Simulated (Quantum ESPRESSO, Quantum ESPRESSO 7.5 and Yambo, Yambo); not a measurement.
**SnSe2 (1T monolayer): G0W0 with Yambo, start to end**

How does a plane-wave GW calculation on SnSe2 (1T monolayer) run from the first input to the gap?

Main program and level: Quantum ESPRESSO 7.5 and Yambo 5.3.0; PBE and many-body steps on it, plane waves.

## (1) The structure

The cell holds 3 atoms: 1 Sn and 2 Se. Cell: a = 3.855 Å, b = 3.855 Å, c = 15.000 Å, α = 90.0°, β = 90.0°, γ = 120.0°. It derives from  ([{'formula': 'SnSe2', 'spacegroup': 164, 'source': 'prototype of the bulk crystal'}]). Vacuum lies along c.

The start is a generated structure, not a measured one.

## (2) Relaxation

This step: Quantum ESPRESSO 7.5; DFT, PBE, plane waves, norm-conserving pseudopotentials.

Gaps follow bond lengths, so the structure is brought to rest first.

pw.in

```
&control
  calculation = 'vc-relax'
  prefix = 'x'
  outdir = 'o'
  pseudo_dir = 'pseudo'
  forc_conv_thr = 4e-4
  nstep = 60
/
&system
  ibrav = 0
  nat = 3
  ntyp = 2
  ecutwfc = 98.89999999999999
  nbnd = 28
  force_symmorphic = .true.
  occupations = 'smearing'
  smearing = 'fd'
  degauss = 0.002
/
&electrons
  conv_thr = 1e-9
  electron_maxstep = 80
  mixing_beta = 0.5
/
&ions
/
&cell
  press_conv_thr = 0.3
  cell_dofree = '2Dxy'
/
ATOMIC_SPECIES
  Sn 118.71 Sn.upf
  Se 78.971 Se.upf
CELL_PARAMETERS angstrom
  3.8545658600 0.0000000000 0.0000000000
  -1.9272829300 3.3381519553 0.0000000000
  0.0000000000 0.0000000000 15.0000000000
ATOMIC_POSITIONS crystal
  Sn 0.0000000000 0.0000000000 0.5000000000
  Se 0.3333333333 0.6666666667 0.6044171127
  Se 0.6666666667 0.3333333333 0.3955828873
K_POINTS automatic
  6 6 1 0 0 0
```

The run is started by

```console
$ OMP_NUM_THREADS=1 mpirun -n 8 pw.x -nk 8 -in pw.in > pw.out
```

What it wrote:

```text
Program PWSCF v.7.5 starts

     This program is part of the open-source Quantum ESPRESSO suite
     for quantum simulation of materials; please cite
         "P. Giannozzi et al., J. Phys.:Condens. Matter 21 395502 (2009);
         "P. Giannozzi et al., J. Phys.:Condens. Matter 29 465901 (2017);
         "P. Giannozzi et al., J. Chem. Phys. 152 154105 (2020);
     in publications or presentations arising from this work. More details at
     Message from routine setup:
     using ibrav=0 with symmetry is DISCOURAGED, use correct ibrav instead

     Message from routine divide_et_impera:
     suboptimal parallelization: some nodes have no k-points

     G-vector sticks info

     bravais-lattice index     =            0
     lattice parameter (alat)  =       7.2841  a.u.
     unit-cell volume          =    1302.4751 (a.u.)^3
     number of atoms/cell      =            3
     number of atomic types    =            2
     number of electrons       =        46.00
     number of Kohn-Sham states=           28
     kinetic-energy cutoff     =      98.9000  Ry
     charge density cutoff     =     395.6000  Ry
     scf convergence threshold =      1.0E-09
     mixing beta               =       0.5000
     number of iterations used =            8  plain     mixing
     energy convergence thresh.=      1.0E-04
     force convergence thresh. =      4.0E-04
     press convergence thresh. =      3.0E-01
     Exchange-correlation= PBE
                           (   1   4   3   4   0   0   0)
     nstep                     =           60

     celldm(1)=   7.284074  celldm(2)=   0.000000  celldm(3)=   0.000000
     celldm(4)=   0.000000  celldm(5)=   0.000000  celldm(6)=   0.000000

     crystal axes: (cart. coord. in units of alat)
               a(1) = (   1.000000   0.000000   0.000000 )
               a(2) = (  -0.500000   0.866025   0.000000 )
               a(3) = (   0.000000   0.000000   3.891489 )

     reciprocal axes: (cart. coord. in units 2 pi/alat)
               b(1) = (  1.000000  0.577350 -0.000000 )
               b(2) = (  0.000000  1.154701  0.000000 )
               b(3) = (  0.000000 -0.000000  0.256971 )
     Pseudo is Norm-conserving + core correction, Zval = 14.0
     Generated using ONCVPSP code by D. R. Hamann
     Using radial grid of 1628 points,  6 beta functions with:
     Pseudo is Norm-conserving + core correction, Zval = 16.0
     Generated using ONCVPSP code by D. R. Hamann
     Using radial grid of 1214 points,  6 beta functions with:
     Sn               14.00   118.71000     Sn( 1.00)
     Se               16.00    78.97100     Se( 1.00)

     12 Sym. Ops., with inversion, found

   Cartesian axes

     site n.     atom                  positions (alat units)
[...]
12 Sym. Ops., with inversion, found

   Cartesian axes

     site n.     atom                  positions (alat units)
         1        Sn     tau(   1) = (  -0.0000000   0.0000000   1.9457444  )
         2        Se     tau(   2) = (  -0.0000000   0.5801554   2.3596673  )
         3        Se     tau(   3) = (   0.5024293   0.2900777   1.5318216  )

     number of k points=     7  Fermi-Dirac smearing, width (Ry)=  0.0020
                       cart. coord. in units 2pi/alat
[...]
k(    6) = (   0.1658608   0.4787989   0.0000000), wk =   0.6666667
        k(    7) = (   0.3317216   0.5745587   0.0000000), wk =   0.1111111

     Dense  grid:   174509 G-vectors     FFT dimensions: (  48,  48, 180)

     Initial potential from superposition of free atoms

     starting charge      45.9983, renormalised to      46.0000
     Starting wfcs are   27 randomized atomic wfcs +    1 random wfcs

     per-process dynamical memory:   129.2 Mb

     Self-consistent Calculation

[...]
total energy              =    -642.63196452 Ry
[...]
iteration # 10     ecut=    98.90 Ry     beta= 0.50

     total energy              =    -642.63196452 Ry
     estimated scf accuracy    <          7.9E-11 Ry

     iteration # 11     ecut=    98.90 Ry     beta= 0.50

     End of self-consistent calculation

[...]
k = 0.0000 0.1915 0.0000 ( 21888 PWs)   bands (ev):

[...]
3.4932   4.5482   4.7656   5.7051

          k = 0.0000 0.3830 0.0000 ( 21868 PWs)   bands (ev):

[...]
-46.9530 -46.9530 -21.4696 -21.4204 -21.4181 -21.3943 -21.3903 -12.7381
   -11.8951  -6.6214  -3.9462  -2.4394  -2.1615  -0.9674  -0.5099   0.9642
     3.8366   5.1260   5.3256   6.0270

          k =-0.0000-0.5746 0.0000 ( 21812 PWs)   bands (ev):

     [... further k-points ...]

     the Fermi energy is     0.0831 ev

!    total energy              =    -642.63196452 Ry
     estimated scf accuracy    <          2.7E-12 Ry
     smearing contrib. (-TS)   =      -0.00000001 Ry
     internal energy E=F+TS    =    -642.63196451 Ry

     The total energy is F=E-TS. E is the sum of the following terms:
     one-electron contribution =   -1551.55990599 Ry
     hartree contribution      =     776.90315592 Ry
     xc contribution           =    -140.94234857 Ry
     ewald contribution        =     272.96713414 Ry

     convergence has been achieved in  11 iterations

     Forces acting on atoms (cartesian axes, Ry/au):

[...]
atom    2 type  2   force =     0.00000000    0.00000000   -0.00017860
     atom    3 type  2   force =     0.00000000    0.00000000    0.00017860

     Total force =     0.000253     Total SCF correction =     0.000003

     Computing stress (Cartesian axis) and pressure

          total   stress  (Ry/bohr**3)                   (kbar)     P=        0.15
[...]
0.00000000   0.00000201   0.00000000            0.00        0.30        0.00
   0.00000000   0.00000000  -0.00000092            0.00        0.00       -0.14

     XML data file, charge density, pseudopotentials, collected wavefunctions

=------------------------------------------------------------------------------=
   JOB DONE.
=------------------------------------------------------------------------------=
```

The job ended after 60 s (8 MPI ranks of Arm Neoverse V2, shared host; peak memory 1.5 GiB; 7.9 min of CPU time).

Relaxation path:

| step | energy less that of the first step (eV) | largest force (eV/Å) | volume (Å³) |
| --- | --- | --- | --- |
| 1 | 0.0000 | 0.3276 | 193.01 |
| 2 | -0.0053 | 0.2491 | 193.42 |
| 3 | -0.0096 | 0.1642 | 193.89 |
| 4 | -0.0128 | 0.0397 | 194.60 |
| 5 | -0.0131 | 0.0044 | 194.89 |
| 6 | -0.0131 | 0.0046 | 194.89 |

| cell as run | before | after | change |
| --- | --- | --- | --- |
| a (Å) | 3.855 | 3.873 | +0.5 % |
| b (Å) | 3.855 | 3.873 | +0.5 % |

The atoms that moved most (Å, along periodic axes as changes of fractional coordinates times the final cell, across vacuum about the mean position):

| atom | dx | dy | dz | length |
| --- | --- | --- | --- | --- |
| Se3 | 0.000 | 0.000 | -0.029 | 0.029 |
| Se2 | 0.000 | 0.000 | 0.029 | 0.029 |

The relaxed structure:

```
CELL_PARAMETERS angstrom
3.87329 0.00000 0.00000
-1.93665 3.35437 0.00000
0.00000 0.00000 15.00000
ATOMIC_POSITIONS crystal
Sn 0.00000 0.00000 0.50000
Se 0.33333 0.66667 0.60637
Se 0.66667 0.33333 0.39363
```

## (3) Ground state

The ground-state density comes first.

This step: DFT, PBE with spin-orbit coupling, plane waves, norm-conserving pseudopotentials.

pw.in

```
&control
  calculation = 'scf'
  prefix = 'x'
  outdir = 'o'
  pseudo_dir = 'pseudo'
  tprnfor = .true.
  tstress = .true.
/
&system
  ibrav = 0
  nat = 3
  ntyp = 2
  ecutwfc = 104.0
  nbnd = 80
  force_symmorphic = .true.
  noncolin = .true.
  lspinorb = .true.
/
&electrons
  conv_thr = 1e-10
  electron_maxstep = 80
  mixing_beta = 0.5
/
ATOMIC_SPECIES
  Sn 118.71 Sn.upf
  Se 78.971 Se.upf
CELL_PARAMETERS angstrom
  3.8732937303 -0.0000000001 0.0000000000
  -1.9366468651 3.3543707668 0.0000000000
  0.0000000000 0.0000000000 15.0000000000
ATOMIC_POSITIONS crystal
  Sn 0.0000000000 0.0000000000 0.5000000000
  Se 0.3333333333 0.6666666667 0.6063661892
  Se 0.6666666667 0.3333333333 0.3936338108
K_POINTS automatic
  9 9 1 0 0 0
```

What it wrote:

```text
[banner, memory and clock lines left out]
Program PWSCF v.7.5 starts

     Message from routine setup:
     using ibrav=0 with symmetry is DISCOURAGED, use correct ibrav instead

     G-vector sticks info

     bravais-lattice index     =            0
     lattice parameter (alat)  =       7.3195  a.u.
     unit-cell volume          =    1315.1623 (a.u.)^3
     number of atoms/cell      =            3
     number of atomic types    =            2
     number of electrons       =        70.00
     number of Kohn-Sham states=           80
     kinetic-energy cutoff     =     104.0000  Ry
     charge density cutoff     =     416.0000  Ry
     scf convergence threshold =      1.0E-10
     mixing beta               =       0.5000
     number of iterations used =            8  plain     mixing
     Exchange-correlation= PBE
                           (   1   4   3   4   0   0   0)
     Non magnetic calculation with spin-orbit

     celldm(1)=   7.319464  celldm(2)=   0.000000  celldm(3)=   0.000000
     celldm(4)=   0.000000  celldm(5)=   0.000000  celldm(6)=   0.000000

     crystal axes: (cart. coord. in units of alat)
               a(1) = (   1.000000  -0.000000   0.000000 )
               a(2) = (  -0.500000   0.866025   0.000000 )
               a(3) = (   0.000000   0.000000   3.872673 )

     reciprocal axes: (cart. coord. in units 2 pi/alat)
               b(1) = (  1.000000  0.577350 -0.000000 )
               b(2) = (  0.000000  1.154701 -0.000000 )
               b(3) = ( -0.000000 -0.000000  0.258220 )
     Pseudo is Norm-conserving + core correction, Zval = 22.0
     Generated using ONCVPSP code by D. R. Hamann
     Using radial grid of 1668 points, 10 beta functions with:
     Pseudo is Norm-conserving + core correction, Zval = 24.0
     Generated using ONCVPSP code by D. R. Hamann
     Using radial grid of 1214 points, 10 beta functions with:
     Sn               22.00   118.71000     Sn( 1.00)
     Se               24.00    78.97100     Se( 1.00)

     12 Sym. Ops., with inversion, found

   Cartesian axes

     site n.     atom                  positions (alat units)
         1        Sn     tau(   1) = (   0.0000000   0.0000000   1.9363365  )
         2        Se     tau(   2) = (  -0.0000000   0.5773503   2.3482580  )
         3        Se     tau(   3) = (   0.5000000   0.2886751   1.5244150  )

     number of k points=    12
                       cart. coord. in units 2pi/alat
        k(    1) = (   0.0000000   0.0000000   0.0000000), wk =   0.0123457
        k(    2) = (   0.0000000   0.1283001   0.0000000), wk =   0.0740741
        k(    3) = (   0.0000000   0.2566001   0.0000000), wk =   0.0740741
        k(    4) = (   0.0000000   0.3849002   0.0000000), wk =   0.0740741
        k(    5) = (   0.0000000   0.5132002   0.0000000), wk =   0.0740741
        k(    6) = (   0.1111111   0.1924501   0.0000000), wk =   0.0740741
        k(    7) = (   0.1111111   0.3207501   0.0000000), wk =   0.1481481
        k(    8) = (   0.1111111   0.4490502   0.0000000), wk =   0.1481481
        k(    9) = (   0.1111111   0.5773503   0.0000000), wk =   0.0740741
        k(   10) = (   0.2222222   0.3849002   0.0000000), wk =   0.0740741
        k(   11) = (   0.2222222   0.5132002   0.0000000), wk =   0.1481481
        k(   12) = (   0.3333333   0.5773503   0.0000000), wk =   0.0246914

     Dense  grid:   188435 G-vectors     FFT dimensions: (  48,  48, 192)

     Initial potential from superposition of free atoms

     starting charge      69.9983, renormalised to      70.0000
     Starting wfcs are   78 randomized atomic wfcs +    2 random wfcs

     per-process dynamical memory:   395.0 Mb

     Self-consistent Calculation

     iteration #  1     ecut=   104.00 Ry     beta= 0.50

     Threshold (ethr) on eigenvalues was too large:
     Diagonalizing with lowered threshold

     total energy              =   -1796.00828620 Ry
     estimated scf accuracy    <       0.07799650 Ry

     iteration #  2     ecut=   104.00 Ry     beta= 0.50

     total energy              =   -1796.02182223 Ry
     estimated scf accuracy    <       0.02206333 Ry

     iteration #  3     ecut=   104.00 Ry     beta= 0.50

     total energy              =   -1796.02652404 Ry
     estimated scf accuracy    <       0.00350134 Ry

     iteration #  4     ecut=   104.00 Ry     beta= 0.50

     total energy              =   -1796.02700576 Ry
     estimated scf accuracy    <       0.00028984 Ry

     iteration #  5     ecut=   104.00 Ry     beta= 0.50

     total energy              =   -1796.02702048 Ry
     estimated scf accuracy    <       0.00000978 Ry

     iteration #  6     ecut=   104.00 Ry     beta= 0.50

     total energy              =   -1796.02702195 Ry
     estimated scf accuracy    <       0.00000051 Ry

     iteration #  7     ecut=   104.00 Ry     beta= 0.50

     total energy              =   -1796.02702208 Ry
     estimated scf accuracy    <       0.00000004 Ry

     iteration #  8     ecut=   104.00 Ry     beta= 0.50

     total energy              =   -1796.02702209 Ry
     estimated scf accuracy    <          2.1E-09 Ry

     iteration #  9     ecut=   104.00 Ry     beta= 0.50

     total energy              =   -1796.02702209 Ry
     estimated scf accuracy    <          5.5E-10 Ry

     iteration # 10     ecut=   104.00 Ry     beta= 0.50

     total energy              =   -1796.02702209 Ry
     estimated scf accuracy    <          1.4E-10 Ry

     iteration # 11     ecut=   104.00 Ry     beta= 0.50

     End of self-consistent calculation

          k = 0.0000 0.0000 0.0000 ( 23571 PWs)   bands (ev):

  -206.7703-206.7703-206.7703-206.7703-150.2447-150.2447-150.2447-150.2447
  -144.3869-144.3869-144.3869-144.3869-144.3591-144.3591-144.3591-144.3591
  -128.8892-128.8892 -89.9419 -89.9419 -82.3805 -82.3805 -82.3741 -82.3741
   -47.0347 -47.0347 -47.0346 -47.0346 -46.9990 -46.9990 -46.9988 -46.9988
   -46.1483 -46.1483 -46.1482 -46.1482 -46.1176 -46.1176 -46.1174 -46.1174
   -46.1025 -46.1025 -46.1023 -46.1023 -21.5572 -21.5572 -21.5377 -21.5377
   -20.5307 -20.5307 -20.5044 -20.5044 -20.4980 -20.4980 -13.1580 -13.1580
   -11.9008 -11.9008  -5.3882  -5.3882  -0.9721  -0.9721  -0.3980  -0.3980
    -0.1500  -0.1500  -0.0886  -0.0886   0.1905   0.1905   1.6455   1.6455
     3.1502   3.1502   4.5112   4.5112   4.9206   4.9206   5.2917   5.2917

          k = 0.0000 0.1283 0.0000 ( 23531 PWs)   bands (ev):

  -206.7703-206.7703-206.7703-206.7703-150.2447-150.2447-150.2447-150.2447
  -144.3869-144.3869-144.3869-144.3869-144.3591-144.3591-144.3591-144.3591
  -128.8892-128.8892 -89.9419 -89.9419 -82.3805 -82.3805 -82.3741 -82.3741
   -47.0347 -47.0347 -47.0346 -47.0346 -46.9990 -46.9990 -46.9988 -46.9988
   -46.1482 -46.1482 -46.1482 -46.1482 -46.1176 -46.1176 -46.1174 -46.1174
   -46.1025 -46.1025 -46.1023 -46.1023 -21.5564 -21.5564 -21.5383 -21.5383
[...]
k = 0.0000 0.2566 0.0000 ( 23533 PWs)   bands (ev):

  -206.7703-206.7703-206.7703-206.7703-150.2447-150.2447-150.2447-150.2447
  -144.3869-144.3869-144.3869-144.3869-144.3591-144.3591-144.3591-144.3591
  -128.8892-128.8892 -89.9419 -89.9419 -82.3805 -82.3805 -82.3741 -82.3741
[...]
-46.1024 -46.1024 -46.1023 -46.1023 -21.5551 -21.5551 -21.5393 -21.5393
   -20.5297 -20.5297 -20.5097 -20.5097 -20.4933 -20.4933 -12.7300 -12.7300
   -11.6342 -11.6342  -5.6414  -5.6414  -2.5714  -2.5714  -1.5461  -1.5461
    -1.1859  -1.1859  -0.6541  -0.6541   0.0993   0.0993   2.1032   2.1032
     4.0758   4.0758   5.3449   5.3449   5.5917   5.5917   6.0072   6.0072

          k = 0.0000 0.3849 0.0000 ( 23518 PWs)   bands (ev):

     [... further k-points ...]

     highest occupied, lowest unoccupied level (ev):     0.1905    1.0001

!    total energy              =   -1796.02702209 Ry
     estimated scf accuracy    <          1.6E-12 Ry

     The total energy is the sum of the following terms:
     one-electron contribution =   -4385.62890735 Ry
     hartree contribution      =    2117.42673153 Ry
     xc contribution           =    -169.36715373 Ry
     ewald contribution        =     641.54230746 Ry

     convergence has been achieved in  11 iterations

     Forces acting on atoms (cartesian axes, Ry/au):

     atom    1 type  1   force =     0.00000000    0.00000000    0.00000000
     atom    2 type  2   force =     0.00000000    0.00000000    0.00032549
     atom    3 type  2   force =     0.00000000    0.00000000   -0.00032549

     Total force =     0.000460     Total SCF correction =     0.000024

     Computing stress (Cartesian axis) and pressure

          total   stress  (Ry/bohr**3)                   (kbar)     P=        0.67
   0.00000563   0.00000000  -0.00000000            0.83        0.00       -0.00
   0.00000000   0.00000563  -0.00000000            0.00        0.83       -0.00
  -0.00000000  -0.00000000   0.00000234           -0.00       -0.00        0.34

     XML data file, charge density, pseudopotentials, collected wavefunctions
```

The job ended after 3 min (8 MPI ranks; peak memory 4.9 GiB; 24 min of CPU time).

This step gave:

```yaml
total_energy: -24436.1925 eV
gap: 0.8095 eV
k_of_the_valence_top: 0, 0, 0
k_of_the_conduction_bottom: 0, 0.4444, 0
least_direct_gap: 1.122 eV
pressure: 0.067 GPa
```

The gap is indirect, with the least direct gap 0.31 eV higher.

With these pseudopotential files and this cutoff the stress is not reliable, so the pressure is no result.

(Part 1 of 3 ends here.)

[Paths, hosts, dates, memory and timing lines, banners, echoed tables and standing remarks are left out of the program output.]

[Logs are printed without paths, hosts, clocks, repeated set-up lines and the standing remarks that a program may print on its own settings, such as how far it seeks lower states.]

[Runs of the session that timed out or met a known fault of the program may be left out.]

[Hosts, paths, dates, database ids (printed as entryN), source tags and the programs' standing remarks are cut or masked in the printed files.]
